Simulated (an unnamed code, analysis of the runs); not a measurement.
# Scatterers in a linear Zr chain, part 3 of 3

Which defect blocks the current most, and in which spin?

unnamed code; DFT PBE, plane waves, PAW; relaxation of a chain's period (the session's first sound run).

So far, conductance of the junction (G₀): step 5 (the open system, 12 atoms) 1.70; step 8 (the open system, 12 atoms (run 2)) 1.17; step 11 (transmission, 14 atoms) 0.0587.

## 12. Landauer integrals, 14 atoms

This step: Landauer integrals over the computed T(E), interpolated linearly between its energies (analysis of the runs above).

This step gave:

```yaml
conductance_at_300_k_interpolated_from_t_e: 0.05874 G₀
thermopower_at_300_k: 6.805 μV/K
lorenz_number_over_l0: 1.034
spin_polarisation_of_the_transmission: -10.94 %
```

T(E) held rigid; rough near sharp steps of T(E). Conductance at 300 K against shift of the leads' level:

```csv
shift of the leads' level (eV),conductance at 300 K (G₀)
-1.6,0.107
-1.4,0.413
-1.2,1.49
-1.0,1.89
-0.8,1.66
-0.6,0.758
-0.4,0.207
-0.2,0.0875
0.0,0.0587
0.2,0.0572
0.4,0.0699
0.6,0.0804
0.8,0.0922
1.0,0.128
1.2,0.163
1.4,0.149
1.6,0.447
```

T(E) held rigid; rough near sharp steps of T(E). Table of thermopower at 300 K by shift of the leads' level:

```csv
shift of the leads' level (eV),thermopower at 300 K (μV/K)
-1.65,-44.4
-1.55,-55.0
-1.45,-45.2
-1.40,-50.7
-1.30,-48.5
-1.20,-27.7
-1.10,-7.64
-1.05,-0.190
-0.95,6.40
-0.85,3.14
-0.75,14.2
-0.65,41.8
-0.60,49.4
-0.50,49.7
-0.40,41.7
-0.30,32.2
-0.20,23.2
-0.15,19.1
-0.05,10.7
0.05,3.72
0.15,-1.81
0.20,-4.05
0.30,-8.20
0.40,-6.96
0.50,-5.12
0.60,-4.08
0.65,-4.02
0.75,-5.99
0.85,-10.5
0.95,-13.9
1.05,-11.8
1.10,-8.75
1.20,-2.90
1.30,9.03
1.40,-29.7
1.45,-50.9
1.55,-30.0
1.65,0.778
```

The two levels move by half the bias each and T(E) is held rigid. Table of current from the zero-bias T(E) by bias:

```csv
bias (V),current from the zero-bias T(E) (μA)
0.000,0
0.100,0.457
0.200,0.926
0.300,1.42
0.400,1.95
0.500,2.55
0.600,3.23
0.700,4.03
0.800,4.99
0.900,6.20
1.000,7.74
1.100,9.80
1.200,12.6
1.300,16.4
1.400,21.4
1.500,27.4
1.600,34.1
1.700,40.9
1.800,47.9
1.900,55.2
2.000,62.9
```

The thermopower is 6.80 μV/K. The Lorenz ratio is 1.03, where the Wiedemann-Franz law gives 1. Moving the level by up to 0.1 eV either way gives 0.91 to 15 μV/K.

## 13. A repeat with changed settings

This step: DFT PBE, plane waves, PAW; transmission of a junction in a chain; changed: crystal.symmetry = {"detect": false}, scf.mixing.preconditioner = "ldos" (unnamed code).

System of this step: linear Zr chain, one Zr replaced by In. The cell holds 12 atoms: 11 Zr and 1 In. Its edges and angles: a = 7.500 Å, b = 7.500 Å, c = 29.868 Å, α = 90.0°, β = 90.0°, γ = 90.0°. Regions: held atoms, 7 atoms (7 Zr); free atoms, 5 atoms (4 Zr and 1 In). Vacuum lies along a and b. The structure's axis is c.

The atoms of the transmission run (one Zr replaced by In) are kept and the input is varied, to see whether the result depends on it. The ELF is not written this time.

The input, input.yaml:

```yaml
crystal:
  lattice:
    - [7.5, 0.0, 0.0]
    - [0.0, 7.5, 0.0]
    - [0.0, 0.0, 29.8683865768]
  atoms:
    - { symbol: Zr, position: [0.5, 0.5, 0.0], spin: 0.55 }
    - { symbol: Zr, position: [0.5, 0.5, 0.084990604], spin: 0.55 }
    - { symbol: Zr, position: [0.5, 0.5, 0.169981208], spin: 0.55 }
    - { symbol: Zr, position: [0.5, 0.5, 0.254971812], spin: 0.55 }
    - { symbol: Zr, position: [0.5, 0.5, 0.3368596507], spin: 0.23 }
    - { symbol: Zr, position: [0.5, 0.5, 0.4112359177], spin: 0.18 }
    - { symbol: In, position: [0.5, 0.5, 0.5] }
    - { symbol: Zr, position: [0.5, 0.5, 0.5887640823], spin: 0.18 }
    - { symbol: Zr, position: [0.5, 0.5, 0.6631403493], spin: 0.23 }
    - { symbol: Zr, position: [0.5, 0.5, 0.745028188], spin: 0.55 }
    - { symbol: Zr, position: [0.5, 0.5, 0.830018792], spin: 0.55 }
    - { symbol: Zr, position: [0.5, 0.5, 0.915009396], spin: 0.55 }
  symmetry: { detect: false }
magnetization:
  spin_polarized: true
kpoints:
  mp_grid: { grid: [1, 1, 5] }
scf:
  occupations: { method: fermi_dirac, width: 0.05 }
  mixing: { preconditioner: ldos }
hamiltonian:
  xc: pbe
output:
  transmission:
    e_range: [-2, 2]
    de: 0.035
    kmesh: [1, 1]
    reduced_basis: true
    leads: [[11, 0]]
  dos: { projected: true, e_range: [-4, 3] }
  write_potential: true
  write_density: true
  volumetric_format: npy
```

Run with:

```sh
$ dft run input.yaml --threads 4 --pin off --max-ram 8192MiB --backend cpu --events-out ev --progress --plain --runs-dir out
```

Wall time 2.2 min (4 threads of Intel Xeon Platinum 8488C (Sapphire Rapids), shared host); peak memory 3.4 GiB.

Numbers from this step:

```yaml
energy_at_zero_smearing: -51577.8288 eV
total_moment: 7.355 μB
absolute_moment: 7.369 μB
transmission_at_the_energy_nearest_the_fermi_level_spin_up: 2.069
transmission_at_the_energy_nearest_the_fermi_level_spin_down: 1.305
step_of_the_lead_s_hamiltonian: 91.8 meV
conductance_of_the_junction: 1.697 G₀
```

Table of transmission by energy, zero at the Fermi level:

```csv
energy (eV),spin up,spin down
-2.000,0.420,0.161
-1.790,0.679,0.335
-1.615,0.883,0.589
-1.405,0.840,1.15
-1.195,1.04,1.14
-0.985,1.01,1.10
-0.810,1.04,1.06
-0.600,1.25,0.949
-0.390,1.67,0.921
-0.215,1.94,1.01
-0.005,2.07,1.30
0.205,2.25,1.84
0.415,2.58,2.50
0.450,2.60,2.58
0.555,2.47,2.67
0.590,2.36,2.67
0.800,1.50,2.31
1.010,0.945,1.70
1.185,0.681,1.21
1.395,0.505,0.802
1.605,0.447,0.646
1.745,0.450,1.95
1.815,0.452,0.542
```

The open channels of the lead by energy, zero at the Fermi level:

```csv
energy (eV),spin up,spin down
-2.000,1,1
-1.790,1,1
-1.615,3,1
-1.405,3,3
-1.195,4,3
-0.985,4,3
-0.810,4,4
-0.600,4,4
-0.390,4,4
-0.215,5,4
-0.005,6,4
0.205,6,4
0.415,6,6
0.590,6,6
0.800,6,6
1.010,6,6
1.185,6,6
1.395,6,6
1.605,4,6
1.815,4,4
```

It took 2.2 min against 1.8 min for the run it varies, and the conductance is 1.70 G₀ against 1.70 G₀.

The total moment, absolute moment, transmission at the energy nearest the Fermi level, spin up and transmission at the energy nearest the Fermi level, spin down stay within 0.2 % plus 0.001 of the run it varies.

## 14. Summary of results

```json
{"conductance of the perfect wire": "4.97 G₀", "conductance, one Zr replaced by In": "1.70 G₀", "thermopower, one Zr replaced by In": "-5.54 μV/K", "spin polarisation of T at the Fermi level, one Zr replaced by In": "22.4 %", "conductance, two Zr replaced by As, 2 periods apart": "1.17 G₀", "thermopower, two Zr replaced by As, 2 periods apart": "2.11 μV/K", "conductance, CC set into the chain": "0.0587 G₀", "thermopower, CC set into the chain": "6.80 μV/K"}
```

What this shows: The lowest conductance comes with CC set into the chain (0.0587 G₀) and the highest with one Zr replaced by In (1.70 G₀). With one Zr replaced by In, 34 % of the conductance of that run's own lead (4.92 G₀) is left. With two Zr replaced by As, 2 periods apart, 26 % of the conductance of that run's own lead (4.52 G₀) is left, but 23 % of the perfect wire's own run (4.97 G₀): the two leads differ, so the share is not well defined. With CC set into the chain, 1 % of the conductance of that run's own lead (5.00 G₀) is left, so it blocks most of the current. Transport is coherent and elastic here: the atoms are frozen, so scattering by vibrations plays no part. The free region is short: held atoms still bear up to 8.2 eV/Å after a relaxation, and in that cell it isn't centred on the defect. No search over magnetic orders was made; another may lie lower. In 4 runs the program finds the step of the lead's Hamiltonian too large, so longer leads may change the transmission. One term of the program's error estimate for a conductance, of a junction or of the perfect wire, reaches 24 % in this session. For the perfect chain only parallel moments were started; its antiparallel and spiral orders were not tested. The lead's cell of one atom keeps the chain straight and evenly spaced; a zigzag or dimerised form may lie lower.

[Logs are printed without paths, hosts, clocks, repeated set-up lines and the standing remarks that a program may print on its own settings, such as how far it seeks lower states.]

[Hosts, paths, dates, database ids (printed as entryN), source tags and the programs' standing remarks are cut or masked in the printed files.]
